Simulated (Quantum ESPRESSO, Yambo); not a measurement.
# Gap slopes of ZrSe2 (1T monolayer) from G0W0 (biaxial strain), part 2 of 2

Does PBE give the same change of gap under biaxial strain as G0W0? The case is ZrSe2 (1T monolayer).

Quantum ESPRESSO 7.5 and Yambo 5.3.0; PBE and many-body steps on it, plane waves. Known limits of the many-body steps: not at the basis limit; no spin-orbit coupling; bindings not settled in the k mesh.

So far. Step 7 (G0W0, strain -1 %): The gap on the mesh goes from 0.41 eV to 1.33 eV, a correction of +0.93 eV. Step 8 (Excitons, strain -1 %): The lowest state lies at 1.521 eV, 0.675 eV under the direct gap.

## 9. G0W0, strain -2 %

This step: G0W0 on PBE, plane waves, norm-conserving pseudopotentials.

The cell differs from the one that the last finished run ended in (a 3.770 → 3.732 Å, b 3.770 → 3.732 Å).

Contents of gw3.in:

```
HF_and_locXC
gw0
dyson
ppa
em1d
rim_cut
rim_w
RandQpts= 3000000
RandGvec= 100 RL
CUTGeo= "slab z"
RandGvecW= 9 RL
EXXRLvcs= 104 Ry
VXCRLvcs= 416 Ry
Chimod= "HARTREE"
% BndsRnXp
 1 | 124 |
%
NGsBlkXp= 549 RL
% LongDrXp
 1 | 1 | 0 |
%
% GbndRnge
 1 | 124 |
%
DysSolver= "n"
ExtendOut
PPAPntXp= 27.21138 eV
% QPkrange
 1 | 1 | 29 | 32 |
 4 | 4 | 29 | 32 |
%
```

Started as:

```console
$ OMP_NUM_THREADS=2 mpirun -n 4 yambo -F gw3.in -J gw3 -C gw3 > gw3.log
```

What it wrote:

```text
 Yambo, version 5.3.0

 [02] CORE Variables Setup
 =========================

  [... cell, symmetries and grids as in the set-up ...]

  [02.05] Energies & Occupations
  ==============================

  [X] === General ===
  [X] Electronic Temperature                        :  0.000000  0.000000 [eV K]
  [X] Bosonic    Temperature                        :  0.000000  0.000000 [eV K]
  [X] Finite Temperature mode                       : no
  [X] El. density                                   :  0.31089E+24 [cm-3]
[...]
QP @ state[ 1 ] b range                          :   29   32
  QP @ state[ 2 ] K range                          :   4   4
  QP @ state[ 2 ] b range                          :   29   32
  GF energies kind                                 : Perdew, Burke & Ernzerhof(X)+Perdew, Burke & Ernzerhof(C)
  GF WF`s kind                                     : Perdew, Burke & Ernzerhof(X)+Perdew, Burke & Ernzerhof(C)
  Xs energies kind                                 : Perdew, Burke & Ernzerhof(X)+Perdew, Burke & Ernzerhof(C)
  Xs WF`s kind                                     : Perdew, Burke & Ernzerhof(X)+Perdew, Burke & Ernzerhof(C)

 [14] Game Over & Game summary
```

This step gave:

| Quantity | Value |
| --- | --- |
| G0W0 gap on the points computed | 1.148 eV |
| starting gap on the mesh | 0.2768 eV |
| k of the valence top | 0, 0, 0 |
| k of the conduction bottom | 0, -0.5, 0 |
| least direct G0W0 gap on the computed points | 2.117 eV |

The gap on the mesh goes from 0.28 eV to 1.15 eV, a correction of +0.87 eV.

Again on this cell's own states.

## 10. Excitons, strain -2 %

This step: Bethe-Salpeter equation on PBE with a scissors shift, plane waves, norm-conserving pseudopotentials.

Contents of bse4.in:

```
optics
bss
bse
em1s
dipoles
rim_cut
rim_w
RandQpts= 3000000
RandGvec= 100 RL
CUTGeo= "slab z"
RandGvecW= 9 RL
Chimod= "HARTREE"
BSKmod= "SEX"
BSEmod= "resonant"
BSSmod= "d"
BSENGexx= 30 Ry
BSENGBlk= 4 Ry
% BSEQptR
 1 | 1 |
%
% BSEBands
 28 | 33 |
%
% BEnRange
 0 | 4 | eV
%
% BDmRange
 0.05 | 0.05 | eV
%
BEnSteps= 81
% BLongDir
 1 | 0 | 0 |
%
% BndsRnXs
 1 | 52 |
%
NGsBlkXs= 4 Ry
% LongDrXs
 1 | 1 | 0 |
%
% KfnQP_E
 1.044 | 1.0 | 1.0 |
%
WRbsWF
FFTGvecs= 47 Ry
```

Started as:

```console
$ OMP_NUM_THREADS=2 mpirun -n 4 yambo -F bse4.in -J bse4 -C bse4 > bse4.log
```

What it wrote:

```text
 Yambo, version 5.3.0

 [02] CORE Variables Setup
 =========================

  [... cell, symmetries and grids as in the set-up ...]

  [02.05] Energies & Occupations
  ==============================

  [X] === General ===
  [X] Electronic Temperature                        :  0.000000  0.000000 [eV K]
  [X] Bosonic    Temperature                        :  0.000000  0.000000 [eV K]
  [X] Finite Temperature mode                       : no
  [X] El. density                                   :  0.31089E+24 [cm-3]
[...]
< -Wc [G = 5,G`=0] > 0.132966E-4  0.00000 * < -Wc [G = 6,G`=0] > 0.148633E-3  0.00000
     < -Wc [G = 7,G`=0] > 0.148589E-3  0.00000 * < -Wc [G = 8,G`=0] >-0.333816E-4  0.00000
     < -Wc [G = 9,G`=0] >-0.333742E-4  0.00000

    [09.01.05.04] Screened interaction header I/O
    =============================================

    [09.01.05.05] Main kernel loop
    ==============================

    [09.01.05.06] Wave-Function Phases
    ==================================

    [BSE] WF phases found       :  58.33333 [o/o]

   [09.01.06] BSE solver(s) @q1
   ============================

   [09.01.07] Diago Solver @q1
   ===========================

 [12] Game Over & Game summary
```

Numbers from this step:

| Property | Result |
| --- | --- |
| transitions in the window | 324 |
| direct gap of the transition levels | 2.118 eV |
| lowest state | 1.479 eV |
| first strong exciton (over a fiftieth of the strongest listed) | 1.495 eV |
| binding of the lowest state below the direct gap | 0.6390 eV |

The lowest state lies at 1.479 eV, 0.639 eV under the direct gap.

## 11. G0W0, strain +2 %

This step: G0W0 on PBE, plane waves, norm-conserving pseudopotentials.

The cell differs from the one that the last finished run ended in (a 3.732 → 3.884 Å, b 3.732 → 3.884 Å).

gw5.in is the same as gw3.in of step 9.

Started as:

```console
$ OMP_NUM_THREADS=2 mpirun -n 4 yambo -F gw5.in -J gw5 -C gw5 > gw5.log
```

What it wrote:

```text
 Yambo, version 5.3.0

 [02] CORE Variables Setup
 =========================

  [... cell, symmetries and grids as in the set-up ...]

  [02.05] Energies & Occupations
  ==============================

  [X] === General ===
  [X] Electronic Temperature                        :  0.000000  0.000000 [eV K]
  [X] Bosonic    Temperature                        :  0.000000  0.000000 [eV K]
  [X] Finite Temperature mode                       : no
  [X] El. density                                   :  0.28698E+24 [cm-3]
[...]
QP @ state[ 1 ] b range                          :   29   32
  QP @ state[ 2 ] K range                          :   4   4
  QP @ state[ 2 ] b range                          :   29   32
  GF energies kind                                 : Perdew, Burke & Ernzerhof(X)+Perdew, Burke & Ernzerhof(C)
  GF WF`s kind                                     : Perdew, Burke & Ernzerhof(X)+Perdew, Burke & Ernzerhof(C)
  Xs energies kind                                 : Perdew, Burke & Ernzerhof(X)+Perdew, Burke & Ernzerhof(C)
  Xs WF`s kind                                     : Perdew, Burke & Ernzerhof(X)+Perdew, Burke & Ernzerhof(C)

 [14] Game Over & Game summary
```

Numbers from this step:

```
G0W0 gap on the points computed              : 1.806 eV
starting gap on the mesh                     : 0.7514 eV
k of the valence top                         : 0, 0, 0
k of the conduction bottom                   : 0, -0.5, 0
least direct G0W0 gap on the computed points : 2.377 eV
```

The gap on the mesh goes from 0.75 eV to 1.81 eV, a correction of +1.05 eV.

Again on this cell's own states.

## 12. Excitons, strain +2 %

This step: Bethe-Salpeter equation on PBE with a scissors shift, plane waves, norm-conserving pseudopotentials.

bse6.in, as its differences from bse4.in of step 10:

```diff
@@ -24,3 +24,3 @@
 % BEnRange
- 0 | 4 | eV
+ 0 | 5 | eV
 %
@@ -29,3 +29,3 @@
 %
-BEnSteps= 81
+BEnSteps= 101
 % BLongDir
@@ -34,3 +34,3 @@
 % BndsRnXs
- 1 | 52 |
+ 1 | 54 |
 %
@@ -41,3 +41,3 @@
 % KfnQP_E
- 1.044 | 1.0 | 1.0 |
+ 1.203 | 1.0 | 1.0 |
 %
```

Started as:

```console
$ OMP_NUM_THREADS=2 mpirun -n 4 yambo -F bse6.in -J bse6 -C bse6 > bse6.log
```

What it wrote:

```text
 Yambo, version 5.3.0

 [02] CORE Variables Setup
 =========================

  [... cell, symmetries and grids as in the set-up ...]

  [02.05] Energies & Occupations
  ==============================

  [X] === General ===
  [X] Electronic Temperature                        :  0.000000  0.000000 [eV K]
  [X] Bosonic    Temperature                        :  0.000000  0.000000 [eV K]
  [X] Finite Temperature mode                       : no
  [X] El. density                                   :  0.28698E+24 [cm-3]
[...]
< -Wc [G = 5,G`=0] > 0.200331E-4  0.00000 * < -Wc [G = 6,G`=0] > 0.128443E-3  0.00000
     < -Wc [G = 7,G`=0] > 0.128406E-3  0.00000 * < -Wc [G = 8,G`=0] >-0.296299E-4  0.00000
     < -Wc [G = 9,G`=0] >-0.296236E-4  0.00000

    [09.01.05.04] Screened interaction header I/O
    =============================================

    [09.01.05.05] Main kernel loop
    ==============================

    [09.01.05.06] Wave-Function Phases
    ==================================

    [BSE] WF phases found       :  57.14286 [o/o]

   [09.01.06] BSE solver(s) @q1
   ============================

   [09.01.07] Diago Solver @q1
   ===========================

 [12] Game Over & Game summary
```

Numbers from this step:

```yaml
transitions_in_the_window: 324
direct_gap_of_the_transition_levels: 2.377 eV
lowest_state: 1.621 eV
first_strong_exciton_over_a_fiftieth_of_the_strongest_listed: 1.636 eV
binding_of_the_lowest_state_below_the_direct_gap: 0.7557 eV
```

The lowest state lies at 1.621 eV, 0.756 eV under the direct gap.

## 13. The series

One mesh (6×6×1), Godby-Needs plasmon pole, 124 bands in every cell; biaxial strain per length. Bindings count from the shifted direct gap of the exciton run.

| strain (%) | PBE gap (eV) | G0W0 gap (eV) | least direct G0W0 gap (eV) | G0W0 edges | lowest exciton (eV) | binding (eV) |
| --- | --- | --- | --- | --- | --- | --- |
| -2 | 0.277 | 1.148 | 2.117 | Γ to (0.000, -0.500, 0.000) | 1.479 | 0.639 |
| -1 | 0.408 | 1.334 | 2.196 | Γ to (0.000, -0.500, 0.000) | 1.521 | 0.675 |
| +0 | 0.530 | 1.504 | 2.265 | Γ to (0.000, -0.500, 0.000) | 1.560 | 0.705 |
| +2 | 0.751 | 1.806 | 2.377 | Γ to (0.000, -0.500, 0.000) | 1.621 | 0.756 |

## 14. What came out

```yaml
slope_under_compression: +126 (PBE) and +178 (G0W0) meV per %
slope_under_tension: +111 (PBE) and +151 (G0W0) meV per %
gw_settings_unstrained_cell: 6×6×1 mesh, 124 bands
known_limits: not at the basis limit; no spin-orbit coupling
```

**Reading.** On the side of compression the slopes of gap against strain are +126 (PBE) and +178 (G0W0) meV per %. On the side of tension the slopes of gap against strain are +111 (PBE) and +151 (G0W0) meV per %. The lowest exciton goes from 1.48 eV to 1.62 eV and its binding from 0.64 eV to 0.76 eV, on one mesh that does not settle the binding. Gaps are read on the mesh, so a valley between its points is missed. Bands and cutoff are finite, so the gap is not at the basis limit. The miss can reach some tenths of an eV and take either sign; the mesh is an error of its own. In the G0W0 run levels were corrected at 2 k points alone, so a gap called «on the mesh» is the least over those, and an edge elsewhere would be missed. The many-body steps are scalar-relativistic: spin-orbit coupling is not in them.

[Paths, hosts, dates, memory and timing lines, banners, echoed tables and standing remarks are left out of the program output.]

[Logs are printed without paths, hosts, clocks, repeated set-up lines and the standing remarks that a program may print on its own settings, such as how far it seeks lower states.]

[Runs of the session that timed out or met a known fault of the program may be left out.]

[Hosts, paths, dates, database ids (printed as entryN), source tags and the programs' standing remarks are cut or masked in the printed files.]
